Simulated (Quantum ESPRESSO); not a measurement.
# Rhodium (Fm-3m): electron-phonon coupling, part 2 of 3

How strong is the electron-phonon coupling in Rhodium (Fm-3m)?

Quantum ESPRESSO 7.5; DFT PBE, scalar-relativistic, plane waves, PseudoDojo norm-conserving pseudopotentials.

So far. Step 2 (A first look): No gap opens on this mesh, so smearing is kept; the start stands at 8.9 GPa. Step 4 (Self-consistent run for the response): The cell stands at -0.12 GPa, close enough for phonons. The relaxed cell has a = 3.832 Å (conventional setting).

The database entry behind the starting cell differs from later determinations by our own check (an axis about 0.2 % short against later determinations), so it need not match the best structure at ambient conditions.

### Step 7. Linear response on the mesh

Linear response treats each wavevector in the unit cell, with no supercell; the 4×4×4 mesh fixes the range of the force constants to be had. The change of the potential is kept for the electron-phonon matrix elements.

Contents of ph.in:

```
phonons
 &inputph
    prefix='x',
    outdir='./tmp',
    fildyn='x.dyn',
    tr2_ph=1.0d-18,
    alpha_mix(1)=0.4,
    nmix_ph=8,
    ldisp=.true.,
    nq1=4,
    nq2=4,
    nq3=4,
    electron_phonon='interpolated',
    fildvscf='dvscf',
    el_ph_sigma=0.005,
    el_ph_nsigma=10,
 /
```

The run is started by

```bash
OMP_NUM_THREADS=1 mpirun -n 4 ph.x -nk 4 -in ph.in > ph.out
```

Numbers of over 12 decimals in the logs are rounded to 6 here.

The log of the run:

```text
[banners, grids, parts of the stress and lines that vanish by symmetry left out]
[banner, memory and clock lines left out]
Program PHONON v.7.5

     ./tmp/x.save/

     IMPORTANT: XC functional enforced from input :
     Exchange-correlation= PBE
                           (   1   4   3   4   0   0   0)
     Any further DFT definition will be discarded
     Please, verify this is what you really want

     G-vector sticks info

     Reading collected, re-writing distributed wavefunctions in ./tmp/

     Dynamical matrices for ( 4, 4, 4)  uniform grid of q-points
     (   8 q-points):
       N         xq(1)         xq(2)         xq(3)
       1   0.000000000   0.000000000   0.000000000
       2   0.176776695   0.176776695  -0.176776695
[...]
Number and degeneracy of irreps per q-point
       N         xq(1)         xq(2)         xq(3)   N irreps
       1   0.000000000   0.000000000   0.000000000       1
        3
       2   0.176776695   0.176776695  -0.176776695       2
        1   2
[...]
1   2
[...]
1   2
[...]
No degeneracy
[...]
No degeneracy
       7  -0.707106781   0.000000000   0.000000000       2
        1   2
       8  -0.707106781   0.353553391   0.000000000       2
        1   2

     Saving dvscf to file. Distribute only q points, not irreducible representations.

     Calculation of q =    0.0000000   0.0000000   0.0000000

     phonons

     bravais-lattice index     =            0
     lattice parameter (alat)  =       5.1211  a.u.
     unit-cell volume          =      94.9653 (a.u.)^3
     number of atoms/cell      =            1
     number of atomic types    =            1
     kinetic-energy cut-off    =      88.0000  Ry
     charge density cut-off    =     352.0000  Ry
     convergence threshold     =      1.0E-18
     beta                      =       0.4000
     number of iterations used =            8
     Exchange-correlation= PBE
                           (   1   4   3   4   0   0   0)

     celldm(1)=    5.12106  celldm(2)=    0.00000  celldm(3)=    0.00000
     celldm(4)=    0.00000  celldm(5)=    0.00000  celldm(6)=    0.00000

     crystal axes: (cart. coord. in units of alat)
               a(1) = (  0.0000  0.7071  0.7071 )
               a(2) = (  0.7071  0.0000  0.7071 )
               a(3) = (  0.7071  0.7071  0.0000 )

     reciprocal axes: (cart. coord. in units 2 pi/alat)
               b(1) = ( -0.7071  0.7071  0.7071 )
               b(2) = (  0.7071 -0.7071  0.7071 )
               b(3) = (  0.7071  0.7071 -0.7071 )

     Atoms inside the unit cell:

     Cartesian axes

     site n.  atom      mass           positions (alat units)
        1  Rh    102.9055   tau(    1) = (    0.00000    0.00000    0.00000  )

     Computing dynamical matrix for
                    q = (   0.0000000   0.0000000   0.0000000 )

     49 Sym.Ops. (with q -> -q+G )

     G cutoff =  233.8315  (  10657 G-vectors)     FFT grid: ( 32, 32, 32)

     number of k points=   145  Marzari-Vanderbilt smearing, width (Ry)=  0.0200

     PseudoPot. # 1 for Rh read from file:
     ./pseudo/Rh.upf
     Pseudo is Norm-conserving + core correction, Zval = 17.0

     Mode symmetry, O_h (m-3m)  point group:

     Atomic displacements:
     There are    1 irreducible representations

     Representation     1      3 modes -  To be done

     Alpha used in Ewald sum =   2.8000

     Representation #   1 modes #   1   2   3

     Self-consistent Calculation
      iter #   1   av.it.:   7.9
      thresh= 1.000E-02 alpha_mix =  0.400 |ddv_scf|^2 =  1.070E-05
      iter #   2   av.it.:  10.7
      thresh= 3.272E-04 alpha_mix =  0.400 |ddv_scf|^2 =  1.188E-06
[...]
End of self-consistent calculation

     Convergence has been achieved

     Number of q in the star =    1
     List of q in the star:
[...]
Diagonalizing the dynamical matrix

     q = (    0.000000000   0.000000000   0.000000000 )

 **************************************************************************
     freq (    1) =       0.019289 [THz] =       0.643407 [cm-1]
     freq (    2) =       0.019289 [THz] =       0.643407 [cm-1]
     freq (    3) =       0.019289 [THz] =       0.643407 [cm-1]
 **************************************************************************

     Mode symmetry, O_h (m-3m)  point group:

     freq (   1-   3) =          0.6  [cm-1]   --> T_1u G_15  G_4- I
     Electron-phonon interaction  ...

     [... narrower broadenings left out ...]
     Gaussian Broadening:   0.020 Ry, ngauss=   0
     DOS =  9.526626 states/spin/Ry/Unit Cell at Ef= 21.989422 eV
     lambda(    1)=  0.0000   gamma=    0.08 GHz
     lambda(    2)=  0.0000   gamma=    0.07 GHz
     lambda(    3)=  0.0000   gamma=    0.07 GHz
     [... wider broadenings left out ...]

     Number of q in the star =    1
     List of q in the star:
[...]
Calculation of q =    0.1767767   0.1767767  -0.1767767
     [... set-up and bands at k+q left out ...]

     Mode symmetry, C_3v (3m)   point group:

     Atomic displacements:
     There are    2 irreducible representations

     Representation     1      1 modes -  To be done

[...]
Message from routine init_vloc:
     Interpolation table for Vloc re-allocated

     Alpha used in Ewald sum =   2.8000

     Representation #   1 mode #   1

     Self-consistent Calculation

[...]
[... iterations left out ...]
[...]
End of self-consistent calculation

     Convergence has been achieved

     Representation #   2 modes #   2   3

[...]
[... iterations left out ...]
[...]
Convergence has been achieved

[...]
Diagonalizing the dynamical matrix

     q = (    0.176776695   0.176776695  -0.176776695 )

[...]
freq (    1) =       2.858540 [THz] =      95.350631 [cm-1]
     freq (    2) =       2.858540 [THz] =      95.350631 [cm-1]
     freq (    3) =       5.674273 [THz] =     189.273363 [cm-1]
[...]
Mode symmetry, C_3v (3m)   point group:

     freq (   1-   2) =         95.4  [cm-1]   --> E    L_3
     freq (   3-   3) =        189.3  [cm-1]   --> A_1  L_1
     Electron-phonon interaction  ...

     [... narrower broadenings left out ...]
     Gaussian Broadening:   0.020 Ry, ngauss=   0
     DOS =  9.526626 states/spin/Ry/Unit Cell at Ef= 21.989422 eV
     lambda(    1)=  0.1748   gamma=   12.99 GHz
     lambda(    2)=  0.1723   gamma=   12.80 GHz
     lambda(    3)=  0.0818   gamma=   23.96 GHz
     [... wider broadenings left out ...]

[...]
[... set-up and bands at k+q left out ...]

     Mode symmetry, D_3d (-3m)  point group:

[...]
Representation #   1 mode #   1

[...]
Convergence has been achieved

     Representation #   2 modes #   2   3

[...]
Convergence has been achieved

[...]
q = (   -0.353553391  -0.353553391   0.353553391 )

[...]
freq (    1) =       3.997611 [THz] =     133.345958 [cm-1]
     freq (    2) =       3.997611 [THz] =     133.345958 [cm-1]
     freq (    3) =       7.044853 [THz] =     234.990988 [cm-1]
[...]
Mode symmetry, D_3d (-3m)  point group:

     freq (   1-   2) =        133.3  [cm-1]   --> E_u  L_3'
     freq (   3-   3) =        235.0  [cm-1]   --> A_2u L_2'
[...]
lambda(    1)=  0.1423   gamma=   20.69 GHz
     lambda(    2)=  0.1431   gamma=   20.80 GHz
     lambda(    3)=  0.0773   gamma=   34.91 GHz
[...]
Mode symmetry, C_4v (4mm)  point group:

[...]
Convergence has been achieved

     Representation #   2 modes #   2   3

[...]
Convergence has been achieved

[...]
q = (    0.353553391   0.000000000   0.000000000 )

[...]
freq (    1) =       3.931881 [THz] =     131.153444 [cm-1]
     freq (    2) =       3.931881 [THz] =     131.153444 [cm-1]
     freq (    3) =       6.025592 [THz] =     200.992130 [cm-1]
[...]
Mode symmetry, C_4v (4mm)  point group:

     freq (   1-   2) =        131.2  [cm-1]   --> E    G_5 D_5
     freq (   3-   3) =        201.0  [cm-1]   --> A_1  G_1 D_1
[...]
lambda(    1)=  0.1204   gamma=   16.94 GHz
     lambda(    2)=  0.1217   gamma=   17.11 GHz
     lambda(    3)=  0.0502   gamma=   16.57 GHz
[...]
Mode symmetry, C_s (m)     point group:

[...]
Convergence has been achieved

[...]
Convergence has been achieved

[...]
Convergence has been achieved

[...]
q = (   -0.176776695  -0.530330086   0.530330086 )

[...]
freq (    1) =       4.739485 [THz] =     158.092210 [cm-1]
     freq (    2) =       5.040719 [THz] =     168.140292 [cm-1]
     freq (    3) =       6.539133 [THz] =     218.122010 [cm-1]
[...]
Mode symmetry, C_s (m)     point group:

     freq (   1-   1) =        158.1  [cm-1]   --> A''
     freq (   2-   2) =        168.1  [cm-1]   --> A'
     freq (   3-   3) =        218.1  [cm-1]   --> A'
[...]
lambda(    1)=  0.1376   gamma=   28.12 GHz
     lambda(    2)=  0.2264   gamma=   52.32 GHz
     lambda(    3)=  0.1064   gamma=   41.39 GHz
[...]
Mode symmetry, C_2v (mm2)  point group:

[...]
Convergence has been achieved

[...]
Convergence has been achieved

[...]
Convergence has been achieved

[...]
q = (    0.000000000  -0.353553391   0.353553391 )

[...]
freq (    1) =       4.065336 [THz] =     135.605011 [cm-1]
     freq (    2) =       4.764651 [THz] =     158.931655 [cm-1]
     freq (    3) =       6.496328 [THz] =     216.694182 [cm-1]
[...]
Mode symmetry, C_2v (mm2)  point group:

     freq (   1-   1) =        135.6  [cm-1]   --> B_1  D_3  S_3
     freq (   2-   2) =        158.9  [cm-1]   --> B_2  D_4  S_4
     freq (   3-   3) =        216.7  [cm-1]   --> A_1  D_1  S_1
[...]
lambda(    1)=  0.1783   gamma=   26.81 GHz
     lambda(    2)=  0.2059   gamma=   42.52 GHz
     lambda(    3)=  0.0919   gamma=   35.28 GHz
[...]
Calculation of q =   -0.7071068   0.0000000   0.0000000
     [... set-up and bands at k+q left out ...]

     Mode symmetry, D_4h(4/mmm) point group:

     Atomic displacements:
     There are    2 irreducible representations

[...]
Alpha used in Ewald sum =   2.8000

     Representation #   1 mode #   1

[...]
Convergence has been achieved

     Representation #   2 modes #   2   3

[...]
Convergence has been achieved

[...]
Diagonalizing the dynamical matrix

     q = (   -0.707106781   0.000000000   0.000000000 )

[...]
freq (    1) =       5.373114 [THz] =     179.227779 [cm-1]
     freq (    2) =       5.373114 [THz] =     179.227779 [cm-1]
     freq (    3) =       6.609887 [THz] =     220.482100 [cm-1]
[...]
Mode symmetry, D_4h(4/mmm) point group:

     freq (   1-   2) =        179.2  [cm-1]   --> E_u  X_5' M_5'
     freq (   3-   3) =        220.5  [cm-1]   --> A_2u X_4' M_4'
     Electron-phonon interaction  ...

     [... narrower broadenings left out ...]
     Gaussian Broadening:   0.020 Ry, ngauss=   0
     DOS =  9.526626 states/spin/Ry/Unit Cell at Ef= 21.989422 eV
     lambda(    1)=  0.1704   gamma=   44.75 GHz
     lambda(    2)=  0.1714   gamma=   45.01 GHz
     lambda(    3)=  0.1632   gamma=   64.85 GHz
     [... wider broadenings left out ...]

[...]
Calculation of q =   -0.7071068   0.3535534   0.0000000
     [... set-up and bands at k+q left out ...]

     Mode symmetry, D_2d (-42m) point group:

     Atomic displacements:
     There are    2 irreducible representations

     Representation     1      1 modes -  To be done

     Representation     2      2 modes -  To be done

     Alpha used in Ewald sum =   2.8000

     Representation #   1 mode #   1

     Self-consistent Calculation

[...]
[... iterations left out ...]
[...]
End of self-consistent calculation

     Convergence has been achieved

     Representation #   2 modes #   2   3

     Self-consistent Calculation

      iter #   1   av.it.:   8.9
      thresh= 1.000E-02 alpha_mix =  0.400 |ddv_scf|^2 =  1.742E-04

      [... iterations left out ...]
      iter #  11   av.it.:  12.2
      thresh= 1.975E-10 alpha_mix =  0.400 |ddv_scf|^2 =  1.205E-20

     End of self-consistent calculation

     Convergence has been achieved

     Number of q in the star =    6
     List of q in the star:
[...]
Diagonalizing the dynamical matrix

     q = (   -0.707106781   0.353553391   0.000000000 )

 **************************************************************************
     freq (    1) =       5.328290 [THz] =     177.732608 [cm-1]
     freq (    2) =       5.841522 [THz] =     194.852186 [cm-1]
     freq (    3) =       5.841522 [THz] =     194.852186 [cm-1]
 **************************************************************************

     Mode symmetry, D_2d (-42m) point group:

     freq (   1-   1) =        177.7  [cm-1]   --> B_2  X_3  W_2
     freq (   2-   3) =        194.9  [cm-1]   --> E    X_5  W_3
     Electron-phonon interaction  ...

     [... narrower broadenings left out ...]
     Gaussian Broadening:   0.020 Ry, ngauss=   0
     DOS =  9.526626 states/spin/Ry/Unit Cell at Ef= 21.989422 eV
     lambda(    1)=  0.1942   gamma=   50.16 GHz
     lambda(    2)=  0.1535   gamma=   47.65 GHz
     lambda(    3)=  0.1521   gamma=   47.22 GHz
     [... wider broadenings left out ...]

     Number of q in the star =    6
     List of q in the star:
[...]
5   0.353553391   0.000000000  -0.707106781
          6  -0.353553391  -0.000000000   0.707106781


[key lines of the parts left out:]
the Fermi energy is    22.0049 ev
```

Run time: 62 min. Hardware: 4 MPI ranks of Arm Neoverse V1, shared host; 4.1 h of CPU time.

Read from the output:

```yaml
largest_acoustic_frequency_at_the_zone_centre_before_the_sum_rule: 0.64 cm⁻¹
lowest_mode_on_the_q_mesh_acoustic_ones_at_the_zone_centre_apart: 95.35 cm⁻¹
```

Frequencies (cm⁻¹) at each irreducible wavevector; negative means imaginary. Frequencies by wavevector:

| q (fractions) | star | mode 1 | mode 2 | mode 3 |
| --- | --- | --- | --- | --- |
| 0 0 0 | 1 | 0.64 | 0.64 | 0.64 |
| 0 0 0.25 | 8 | 95.35 | 95.35 | 189.3 |
| 0 0 -0.5 | 4 | 133.3 | 133.3 | 235 |
| 0 0.25 0.25 | 6 | 131.2 | 131.2 | 201 |
| 0 0.25 -0.5 | 24 | 158.1 | 168.1 | 218.1 |
| 0 0.25 -0.25 | 12 | 135.6 | 158.9 | 216.7 |
| 0 -0.5 -0.5 | 3 | 179.2 | 179.2 | 220.5 |
| 0.25 -0.5 -0.25 | 6 | 177.7 | 194.8 | 194.8 |

Couplings of single modes at a Gaussian broadening of 0.02 Ry, as ph.x prints them; it sets λ to zero for modes under 20 cm⁻¹. Mode couplings:

| q (fractions) | mode | frequency (cm⁻¹) | λ | linewidth γ (GHz) |
| --- | --- | --- | --- | --- |
| 0 0 0.25 | 1 | 95.35 | 0.1748 | 12.99 |
| 0 0 0.25 | 2 | 95.35 | 0.1723 | 12.8 |
| 0 0 0.25 | 3 | 189.3 | 0.0818 | 23.96 |
| 0 0 -0.5 | 1 | 133.3 | 0.1423 | 20.69 |
| 0 0 -0.5 | 2 | 133.3 | 0.1431 | 20.8 |
| 0 0 -0.5 | 3 | 235 | 0.0773 | 34.91 |
| 0 0.25 0.25 | 1 | 131.2 | 0.1204 | 16.94 |
| 0 0.25 0.25 | 2 | 131.2 | 0.1217 | 17.11 |
| 0 0.25 0.25 | 3 | 201 | 0.0502 | 16.57 |
| 0 0.25 -0.5 | 1 | 158.1 | 0.1376 | 28.12 |
| 0 0.25 -0.5 | 2 | 168.1 | 0.2264 | 52.32 |
| 0 0.25 -0.5 | 3 | 218.1 | 0.1064 | 41.39 |
| 0 0.25 -0.25 | 1 | 135.6 | 0.1783 | 26.81 |
| 0 0.25 -0.25 | 2 | 158.9 | 0.2059 | 42.52 |
| 0 0.25 -0.25 | 3 | 216.7 | 0.0919 | 35.28 |
| 0 -0.5 -0.5 | 1 | 179.2 | 0.1704 | 44.75 |
| 0 -0.5 -0.5 | 2 | 179.2 | 0.1714 | 45.01 |
| 0 -0.5 -0.5 | 3 | 220.5 | 0.1632 | 64.85 |
| 0.25 -0.5 -0.25 | 1 | 177.7 | 0.1942 | 50.16 |
| 0.25 -0.5 -0.25 | 2 | 194.8 | 0.1535 | 47.65 |
| 0.25 -0.5 -0.25 | 3 | 194.8 | 0.1521 | 47.22 |

The acoustic modes at Γ come out as far as 0.6 cm⁻¹ from zero, where they should vanish, a small numerical error.

### Step 8. Fourier transform to real space

The dynamical matrices of the mesh are Fourier-transformed to force constants in real space.

Contents of q2r.in:

```
 &input
    fildyn='x.dyn',
    zasr='crystal',
    flfrc='x.fc',
    la2F=.true.,
 /
```

The run is started by

```bash
q2r.x < q2r.in > q2r.out
```

The log of the run:

```text
[banners, grids, parts of the stress and lines that vanish by symmetry left out]
[banner, memory and clock lines left out]
Program Q2R v.7.5

  reading grid info from file x.dyn0

  reading force constants from file x.dyn1
  Dielectric Tensor not found
  nqs=            1
 q=   0.00000000  0.00000000  0.00000000
  reading force constants from file x.dyn2
  nqs=            8
 q=   0.17677670  0.17677670 -0.17677670
[...]
reading force constants from file x.dyn7
  nqs=            3
[...]
reading force constants from file x.dyn8
  nqs=            6
[...]
q=   0.35355339  0.00000000 -0.70710678
 q=  -0.35355339 -0.00000000  0.70710678

      q-space grid ok, #points =   64

      fft-check success (sum of imaginary terms < 10^-12)

   Preparing gamma for a2F

 Broadening =      0.005
      q-space grid ok, #points =   64

      fft-check success (sum of imaginary terms < 10^-12)

 Broadening =      0.010
[...]
Broadening =      0.045
      q-space grid ok, #points =   64

      fft-check success (sum of imaginary terms < 10^-12)

 Broadening =      0.050
      q-space grid ok, #points =   64

      fft-check success (sum of imaginary terms < 10^-12)
```

It took 0.47 s on 1 thread.

### Step 9. Interpolated phonon bands

From the force constants any wavevector is cheap; points of the mesh come back as solved, but for the sum rule and, in polar crystals, the LO-TO term at Γ; the rest is interpolation.

Contents of matdyn.in:

```
 &input
    asr='crystal',
    flfrc='x.fc',
    flfrq='x.freq',
    flvec='x.modes',
    q_in_band_form=.true.,
    q_in_cryst_coord=.true.,
 /
8
  0.0000000   0.0000000   0.0000000  12  ! GAMMA
  0.5000000   0.0000000   0.5000000  12  ! X
  0.6250000   0.2500000   0.6250000   1  ! U
  0.3750000   0.3750000   0.7500000  12  ! K
  0.0000000   0.0000000   0.0000000  12  ! GAMMA
  0.5000000   0.5000000   0.5000000  12  ! L
  0.5000000   0.2500000   0.7500000  12  ! W
  0.5000000   0.0000000   0.5000000   1  ! X
```

The run is started by

```bash
matdyn.x -in matdyn.in > matdyn.out
```

The log of the run:

```text
[banner, memory and clock lines left out]
Program MATDYN v.7.5

 mass for atomic type   1 not given; uses mass from file x.fc
 Norm of the difference between old and new effective charges:    0.000000

 Norm of the difference between old and new force-constants:   6.9715e-07

     Message from routine matdyn:
     Z* not found in file x.fc, TO-LO splitting at q=0 will be absent!
     Message from routine matdyn:
     Z* not found in file x.fc, TO-LO splitting at q=0 will be absent!

Note: The following floating-point exceptions are signalling: IEEE_UNDERFLOW_FLAG
```

Elapsed: 0.46 s, on 1 thread.

Read from the output:

| Quantity | Value |
| --- | --- |
| lowest frequency on the path | 0 cm⁻¹ |
| mean frequency | 168.2 cm⁻¹ |
| Debye temperature (second moment) | 321 K |
| logarithmic mean frequency | 162.6 cm⁻¹ |

Matdyn.x, sum rule crystal. Phonon branches along the path, in cm⁻¹:

| point | branch 1 | branch 2 | branch 3 |
| --- | --- | --- | --- |
| Γ | 0 | 0 | 0 |
| halfway | 131 | 131 | 201 |
| X | 179 | 179 | 220 |
| halfway | 176 | 182 | 216 |
| U | 168 | 192 | 203 |
| jump to K | 168 | 192 | 203 |
| halfway | 111 | 129 | 206 |
| Γ | 0 | 0 | 0 |
| halfway | 95 | 95 | 189 |
| L | 133 | 133 | 235 |
| halfway | 152 | 168 | 218 |
| W | 178 | 195 | 195 |
| halfway | 178 | 182 | 212 |
| X | 179 | 179 | 220 |

The phonon branches as a text plot (rows in cm⁻¹):

```
    230 |                                      ******
    220 |        *******      *               *      **        **
    211 |       *       *   ** *             *         *     **
    201 |      *         ***    *                       ** **
    191 |                ***     *          *           *****
    181 |     *     *****   *                          *  *******
    171 |         **    **   *             *          * **
    162 |        *        **  *   *                  * *
    152 |    *              *                        **
    142 |       *            * *          *        **
    132 |      *              * *  *            ****
    122 |   *                  *               *
    113 |     *                 **       *    *
    103 |                                    *
     93 |    *                   ** *       *
     83 |  *                      *        *
     73 |   *                      *    * *
     64 |                          *
     54 |                                *
     44 | **                        ***
     34 |                               *
     24 | *                          **
     15 |
      5 |*                             *
         Γ           X  U|K            Γ         L        W     X
```

Lowest modes at the softest wavevector of the mesh; phase exp(i q.(R + tau)). Modes at q = (0.000, 0.250, 0.000):

| mode | frequency (cm⁻¹) |
| --- | --- |
| 1 | 95.4 |
| 2 | 95.4 |
| 3 | 189.3 |

Displacements in mode 1 (95.4 cm⁻¹), the largest set to 1, in the home cell:
```
Rh1 -0.50  0.50  1.00
```

Displacements in mode 3 (189.3 cm⁻¹), the largest set to 1, in the home cell:
```
Rh1  1.00 -1.00  1.00
```

Force constants by pair (phonopy on the run's constants); pairs near half the supercell's span include their periodic images. Pair force constants, by row:

| atom | neighbour | distance (Å) | third of the trace (eV/Å²) | along the pair's line (eV/Å²) |
| --- | --- | --- | --- | --- |
| Rh1 | itself | 0 | 11.3 | – |
| Rh1 | Rh | 2.71 | -0.7207 | -2.343 |
| Rh1 | Rh | 3.832 | -0.044 | -0.543 |
| Rh1 | Rh | 4.694 | -0.0934 | -0.2916 |
| Rh1 | Rh | 5.42 | -0.05 | -0.1085 |
| Rh1 | Rh | 6.06 | 0.0178 | 0.027 |
| Rh1 | Rh | 6.638 | -0.0616 | -0.0616 |

Harmonic mean-square displacement, third of the trace. Mean-square displacements:

| T (K) | Rh1 U_eq (Å²) |
| --- | --- |
| 0 | 0.00106 |
| 100 | 0.00145 |
| 300 | 0.00341 |
| 600 | 0.00663 |

Mode patterns, pair constants, displacements and means over the zone were worked out by phonopy from the force constants of q2r.x.

All branches are real along the path.

(Part 2 of 3 ends here.)

[Host names and launcher messages were left out of these logs when they were recorded.]

[Logs are printed without paths, hosts, clocks, repeated set-up lines and the standing remarks that a program may print on its own settings, such as how far it seeks lower states.]

[Hosts, paths, dates, database ids (printed as entryN), source tags and the programs' standing remarks are cut or masked in the printed files.]
